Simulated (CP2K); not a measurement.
Two runs for the N K edge of ammonia. Run A: CP2K XAS_TDP, all-electron GAPW, PBEh(45%), aug-cc-pVTZ, TDA, no relativity. Run B differs in one setting.

First lines with a strength over 0.0015. A:

| atom | energy (eV) | states | strength, one atom |
| --- | --- | --- | --- |
| N1 (bonded to 3 H) | 396.67 | 1 | 0.0071 |
|  | 398.03 | 2 | 0.0500 |
|  | 399.17 | 1 | 0.0136 |
|  | 400.01 | 2 | 0.0303 |
|  | 400.85 | 2 | 0.0055 |

B:

| atom | energy (eV) | states | strength, one atom |
| --- | --- | --- | --- |
| N1 (bonded to 3 H) | 396.97 | 1 | 0.0072 |
|  | 398.34 | 2 | 0.0507 |
|  | 399.48 | 1 | 0.0137 |
|  | 400.31 | 2 | 0.0293 |
|  | 401.16 | 2 | 0.0058 |

**Question.** Which was it: scalar relativity switched on, GW2X switched on, the basis, the functional?

Scalar relativity switched on. Relativity shifts all lines of an element by nearly the same amount and keeps their strengths. Against PBEh(45%) in aug-cc-pVTZ, the leading line moves by +0.31 eV, to 398.34 eV.

What the underlying runs cost (CP2K, core-level spectrum, PBEh(45%), all-electron, H3N, 4 atoms, basis aug-cc-pVTZ): 2 runs, 18 s each, on 2 threads of Arm Neoverse V2, shared host.

[Hosts, paths, dates, database ids (printed as entryN), source tags and the programs' standing remarks are cut or masked in the printed files.]
